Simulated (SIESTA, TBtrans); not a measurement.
# 5 atomic layers of ZnS(001), S-terminated, between Fe(100) leads (relaxed at zero bias, lead layers held): electron transport, part 2 of 4

A study of how the conductance of 5 atomic layers of ZnS(001), S-terminated, between Fe(100) leads (relaxed at zero bias, lead layers held) changes with the level of theory. The current runs along the third cell vector; the first and last atoms are layers of the leads.

SIESTA 5.4.2 and TBtrans 5.4.2; PBE, numerical atomic orbitals (DZP), PseudoDojo norm-conserving files converted to PSML; other levels are named step by step (the session's first sound run).

So far. Step 2 (Relaxing the channel): The path lists 9 of the run's 10 geometries; the energy of the last one is missing from the table. From the first geometry to the last the energy changes by -0.144 eV. Step 3 (Bulk run of the lead): SIESTA lists orbital radii in bohr. The longest on the lead's atoms, 6.58 bohr, is 3.48 Å, so two such orbitals overlap up to 6.96 Å; the nearest atoms of layers two apart are 10.11 Å apart.

### Step 4. The junction at zero bias, case PBE, DZP, periodic

This step: PBE, numerical atomic orbitals (DZP), PseudoDojo norm-conserving files converted to PSML; periodic run of the junction (SIESTA 5.4.2).

System of this step: 5 atomic layers of ZnS(001), S-terminated, between Fe(100) leads as built, then relaxed. The cell holds 39 atoms: 34 Fe, 3 S and 2 Zn. Its edges and angles: a = 4.002 Å, b = 4.002 Å, c = 30.728 Å, α = 90.0°, β = 90.0°, γ = 90.0°. Regions: left electrode layer, 12 atoms (12 Fe); scattering region, 15 atoms (10 Fe, 3 S and 2 Zn); right electrode layer, 12 atoms (12 Fe). The structure's axis is c.

The junction runs as a periodic cell, and its Hamiltonian is saved for the transmission.

Contents of DEV.fdf:

```
SystemLabel DEV
NumberOfAtoms 39
NumberOfSpecies 3
%block ChemicalSpeciesLabel
  1 26 Fe
  2 16 S
  3 30 Zn
%endblock ChemicalSpeciesLabel
LatticeConstant 1.0 Ang
%block LatticeVectors
  4.002224 0.000000 0.000000
  0.000000 4.002224 0.000000
  0.000000 0.000000 30.728048
%endblock LatticeVectors
AtomicCoordinatesFormat Ang
%block AtomicCoordinatesAndAtomicSpecies
  0.000000 0.000000 0.707500 1
  2.001112 2.001112 0.707500 1
  2.001112 0.000000 2.122500 1
  0.000000 2.001112 2.122500 1
  0.000000 0.000000 3.537500 1
  2.001112 2.001112 3.537500 1
  2.001112 0.000000 4.952500 1
  0.000000 2.001112 4.952500 1
  0.000000 0.000000 6.367500 1
  2.001112 2.001112 6.367500 1
  2.001112 0.000000 7.782500 1
  0.000000 2.001112 7.782500 1
  0.000000 0.000000 9.187232 1
  2.001112 2.001112 9.186240 1
  2.001112 -0.000000 10.609316 1
  -0.000000 2.001112 10.671646 1
  0.000000 0.000000 11.932849 2
  2.001112 -0.000001 13.377657 3
  2.001112 2.001112 14.655902 2
  -0.000000 2.001112 15.926730 3
  -0.000000 0.000000 17.380609 2
  2.001111 -0.000000 18.627759 1
  -0.000000 2.001112 18.710520 1
  0.000000 -0.000000 20.126253 1
  2.001112 2.001112 20.126655 1
  2.001112 -0.000000 21.536236 1
  0.000000 2.001112 21.540723 1
  0.000000 0.000000 22.945548 1
  2.001112 2.001112 22.945548 1
  2.001112 0.000000 24.360548 1
  0.000000 2.001112 24.360548 1
  0.000000 0.000000 25.775548 1
  2.001112 2.001112 25.775548 1
  2.001112 0.000000 27.190548 1
  0.000000 2.001112 27.190548 1
  0.000000 0.000000 28.605548 1
  2.001112 2.001112 28.605548 1
  2.001112 0.000000 30.020548 1
  0.000000 2.001112 30.020548 1
%endblock AtomicCoordinatesAndAtomicSpecies
%block DM.InitSpin
  1 2.50
  2 2.50
  3 2.50
  4 2.50
  5 2.50
  6 2.50
  7 2.50
  8 2.50
  9 2.50
  10 2.50
  11 2.50
  12 2.50
  13 2.50
  14 2.50
  15 2.50
  16 2.50
  22 2.50
  23 2.50
  24 2.50
  25 2.50
  26 2.50
  27 2.50
  28 2.50
  29 2.50
  30 2.50
  31 2.50
  32 2.50
  33 2.50
  34 2.50
  35 2.50
  36 2.50
  37 2.50
  38 2.50
  39 2.50
%endblock DM.InitSpin
XC.Functional GGA
XC.Authors PBE
PAO.BasisSize DZP
PAO.EnergyShift 0.01 Ry
PAO.SplitNorm 0.15
Mesh.Cutoff 300 Ry
ElectronicTemperature 300 K
Spin polarized
MaxSCFIterations 200
SCF.MustConverge true
SCF.DM.Tolerance 0.0001
SCF.H.Tolerance 0.001 eV
SCF.Mixer.Method Pulay
SCF.Mixer.Weight 0.05
SCF.Mixer.History 10
WriteMullikenPop 1
%block kgrid.MonkhorstPack
  6 0 0 0.0
  0 6 0 0.0
  0 0 2 0.0
%endblock kgrid.MonkhorstPack
%block TS.Elecs
  Left
  Right
%endblock TS.Elecs
%block TS.Elec.Left
  HS ELEC.TSHS
  DM-init bulk
  chemical-potential Left
  semi-inf-direction -A3
  electrode-position 1
  bulk true
  Eta 0.0001 eV
  Out-of-core true
  tbt.Out-of-core false
%endblock TS.Elec.Left
%block TS.Elec.Right
  HS ELEC.TSHS
  DM-init bulk
  chemical-potential Right
  semi-inf-direction +A3
  electrode-position end -1
  bulk true
  Eta 0.0001 eV
  Out-of-core true
  tbt.Out-of-core false
%endblock TS.Elec.Right
%block TS.ChemPots
  Left
  Right
%endblock TS.ChemPots
%block TS.ChemPot.Left
  mu V/2
  contour.eq
    begin
      C-Left
      T-Left
    end
%endblock TS.ChemPot.Left
%block TS.Contour.C-Left
  part circle
  from -150.0 eV + V/2 to -10 kT + V/2
  points 40
  method g-legendre
%endblock TS.Contour.C-Left
%block TS.Contour.T-Left
  part tail
  from prev to inf
  points 10
  method g-fermi
%endblock TS.Contour.T-Left
%block TS.ChemPot.Right
  mu -V/2
  contour.eq
    begin
      C-Right
      T-Right
    end
%endblock TS.ChemPot.Right
%block TS.Contour.C-Right
  part circle
  from -150.0 eV - V/2 to -10 kT - V/2
  points 40
  method g-legendre
%endblock TS.Contour.C-Right
%block TS.Contour.T-Right
  part tail
  from prev to inf
  points 10
  method g-fermi
%endblock TS.Contour.T-Right
TS.Elecs.Neglect.Principal true
TS.Contours.Eq.Pole 2.5 eV
%block TS.Contours.nEq
  neq
%endblock TS.Contours.nEq
%block TS.Contour.nEq.neq
  part line
  from -|V|/2 - 5 kT to |V|/2 + 5 kT
  delta 0.02 eV
  method mid-rule
%endblock TS.Contour.nEq.neq
Diag.ParallelOverK true
SaveElectrostaticPotential true
DM.UseSaveDM true
SolutionMethod diagon
TS.HS.Save true
```

Started as:

```sh
> OMP_NUM_THREADS=1 mpirun -n 4 siesta DEV.fdf > periodic.scf0.out
```

The log of the run:

```text
[set-up: chosen lines alone; mixer, timer, moment and ruler lines and repeats of a warning are left out throughout]
                           *  WELCOME TO SIESTA  *
reinit: Reading from file DEV.fdf
reinit: System Label: DEV
Semicore shell(s) with  8 electrons included in the valence for Fe
Semicore shell(s) with  8 electrons included in the valence for Zn
# WARNING: This information might be incomplete!
siesta: System type = bulk
initatomlists: Number of atoms, orbitals, and projectors:     39   723   702
redata: Spin configuration                          = collinear
redata: Mesh Cutoff                                 =   300.0000 Ry
redata: Max. number of SCF Iter                     =      200
Total number of electrons:   602.000000
siesta: k-grid: Number of k-points = 46
Attempting to read DM from file... Failed...
InitMesh: MESH = 48 x 48 x 324 = 746496
InitMesh: Mesh cutoff (required, used) =   300.000   307.271 Ry
[...]
iscf     Eharris(eV)        E_KS(eV)     FreeEng(eV)     dDmax    Ef(eV) dHmax(eV)
   scf:    1  -109486.570926  -122002.418459  -122002.493698  0.905143 -1.524761620.176037
   scf:    2   843331.255453   174133.476734   174133.422691 29.258893  3.715887**********
   scf:    3   -92024.688358  -117825.852424  -117825.950788 28.230234 -0.596822336.722847
   scf:    4  -121072.545399  -126294.946122  -126295.044705  1.299886 -1.500877305.826964
   scf:    5  -127925.912039  -127760.975659  -127761.057036  1.205460 -1.986246129.132127
   scf:    6  -127308.918949  -127795.067358  -127795.148312  0.217792 -2.042496126.399418
   scf:    7  -128178.139922  -128091.436532  -128091.515391  0.611638 -2.324622 50.219080
   scf:    8  -128098.744865  -128139.012440  -128139.104937  0.811487 -2.870398 38.165032
   scf:    9  -128171.566753  -128176.578843  -128176.674848  0.165933 -3.061227 12.652953
   scf:   10  -128192.021432  -128192.274175  -128192.369048  0.107296 -3.865649 19.357001
   scf:   11  -128179.192106  -128187.730963  -128187.828492  0.068963 -3.976224 26.403093
   scf:   12  -128198.524909  -128194.126264  -128194.228673  0.047728 -4.109436 18.945063
   scf:   13  -128202.100128  -128199.099773  -128199.205973  0.031906 -4.066700  9.885974
   scf:   14  -128201.426749  -128200.772343  -128200.880793  0.048522 -3.983833  2.922398
   scf:   15  -128200.651568  -128200.843600  -128200.953423  0.028666 -3.978251  1.531608
   scf:   16  -128200.783316  -128200.893633  -128201.002021  0.015651 -3.996750  1.774313
   scf:   17  -128200.972790  -128200.935006  -128201.042816  0.005125 -3.995709  1.613885
   scf:   18  -128201.114051  -128201.045197  -128201.151631  0.018532 -3.986209  0.352336
   scf:   19  -128201.129132  -128201.089344  -128201.194373  0.006945 -3.983100  0.286377
   scf:   20  -128201.092483  -128201.092582  -128201.197489  0.002017 -3.985680  0.298771
   scf:   21  -128201.107438  -128201.100958  -128201.205366  0.003258 -3.986486  0.455570
   scf:   22  -128201.139596  -128201.120436  -128201.223945  0.005407 -3.984856  0.572926
   scf:   23  -128201.196211  -128201.157358  -128201.259241  0.010648 -3.986009  0.384327
   scf:   24  -128201.197734  -128201.178513  -128201.278971  0.009412 -3.991766  0.091255
[... further lines left out ...]
   scf:   33  -128201.186294  -128201.186202  -128201.285642  0.000421 -3.989542  0.048386
   scf:   34  -128201.186745  -128201.186467  -128201.285925  0.001637 -3.988703  0.020221
   scf:   35  -128201.186704  -128201.186580  -128201.286117  0.001509 -3.988137  0.029131
   scf:   36  -128201.186681  -128201.186629  -128201.286176  0.000580 -3.987933  0.021453
   scf:   37  -128201.186609  -128201.186620  -128201.286205  0.000304 -3.987882  0.030828
   scf:   38  -128201.186758  -128201.186684  -128201.286293  0.001067 -3.987602  0.015731
   scf:   39  -128201.186727  -128201.186701  -128201.286359  0.001017 -3.987338  0.015994
   scf:   40  -128201.186732  -128201.186712  -128201.286401  0.000900 -3.987008  0.010974
   scf:   41  -128201.186728  -128201.186721  -128201.286406  0.000190 -3.986891  0.007102
   scf:   42  -128201.186700  -128201.186704  -128201.286440  0.001116 -3.986516  0.003567
   scf:   43  -128201.186681  -128201.186693  -128201.286446  0.000135 -3.986424  0.003431
   scf:   44  -128201.186636  -128201.186664  -128201.286461  0.000414 -3.986380  0.005392
   scf:   45  -128201.186456  -128201.186558  -128201.286486  0.000638 -3.986547  0.003038
   scf:   46  -128201.186519  -128201.186538  -128201.286488  0.000102 -3.986582  0.002193
   scf:   47  -128201.186511  -128201.186525  -128201.286488  0.000121 -3.986652  0.004379
   scf:   48  -128201.186474  -128201.186498  -128201.286495  0.000484 -3.986526  0.002292
   scf:   49  -128201.186477  -128201.186487  -128201.286497  0.000182 -3.986469  0.002108
   scf:   50  -128201.186455  -128201.186471  -128201.286499  0.000216 -3.986458  0.001830
   scf:   51  -128201.186441  -128201.186456  -128201.286500  0.000136 -3.986483  0.001582
   scf:   52  -128201.186446  -128201.186451  -128201.286500  0.000071 -3.986467  0.001698
   scf:   53  -128201.186434  -128201.186442  -128201.286501  0.000051 -3.986494  0.001732
   scf:   54  -128201.186402  -128201.186422  -128201.286502  0.000160 -3.986514  0.001734
   scf:   55  -128201.186408  -128201.186415  -128201.286502  0.000065 -3.986521  0.001047
   scf:   56  -128201.186410  -128201.186413  -128201.286503  0.000063 -3.986545  0.000887
SCF Convergence by DM+H criterion
max |DM_out - DM_in|         :     0.0000630037
max |H_out - H_in|      (eV) :     0.0008869896
SCF cycle converged after 56 iterations
[...]
siesta: E_KS(eV) =          -128201.1864
[...]
Max    0.304308    constrained
[...]
[... cut ...]
[...]
siesta: Final energy (eV):
siesta:  Band Struct. =  -21498.754260
siesta:       Kinetic =   58705.278144
siesta:       Hartree =  107142.921885
siesta:         Edftu =       0.000000
siesta:       Eso     =       0.000000
siesta:    Ext. field =       0.000000
siesta:         Exch. =  -16967.588170
siesta:         Corr. =    -979.394385
siesta:     Bulk bias =       0.000000
siesta:   Exch.-corr. =  -17946.982555
siesta:  Ion-electron = -276330.643130
siesta:       Ion-ion =     228.239243
siesta:       Ekinion =       0.000000
siesta: D3 dispersion =       0.000000
siesta:         Total = -128201.186413
siesta:         Fermi =      -3.986545
[...]
WARNING: BASIS_ENTHALPY and BASIS_HARRIS_ENTHALPY files are deprecated. They will be removed in future releases.
[...]
Job completed
Job completed
```

It took 27 min on 4 MPI ranks of Arm Neoverse V2, shared host; peak memory 1.6 GiB.

This step gave:

```yaml
free_energy: -128201.2865 eV
fermi_energy: -3.987 eV
orbitals: 723
```

Mulliken moment by element, in μB:

```
element  atoms  mean  spread (r.m.s.)  least  largest
     Fe     34  2.29             0.13   2.19     2.71
      S      3  0.04             0.02   0.01     0.05
     Zn      2  0.00             0.00   0.00     0.00
```

The atoms farthest from the mean of their element:

| atom | x, y, z (Å) | Mulliken moment (μB) |
| --- | --- | --- |
| Fe22 | 2.00, 0.00, 18.63 | 2.71 |
| Fe16 | 0.00, 2.00, 10.67 | 2.70 |
| Fe25 | 2.00, 2.00, 20.13 | 2.47 |
| Fe14 | 2.00, 2.00, 9.19 | 2.46 |
| Fe15 | 2.00, 0.00, 10.61 | 2.43 |
| Fe23 | 0.00, 2.00, 18.71 | 2.43 |
| Fe24 | 0.00, 0.00, 20.13 | 2.42 |
| Fe13 | 0.00, 0.00, 9.19 | 2.41 |

This run is periodic; the leads' self-energies come in only at the next step. The largest force on an atom between the electrode layers is 0.30 eV/Å.

(Continued in part 3 of 4.)

[Logs are printed without paths, hosts, clocks, repeated set-up lines and the standing remarks that a program may print on its own settings, such as how far it seeks lower states.]

[Hosts, paths, dates, database ids (printed as entryN), source tags and the programs' standing remarks are cut or masked in the printed files.]

[The hand estimate by Mott's formula is printed only where it lies within 25 % of the full integral.]
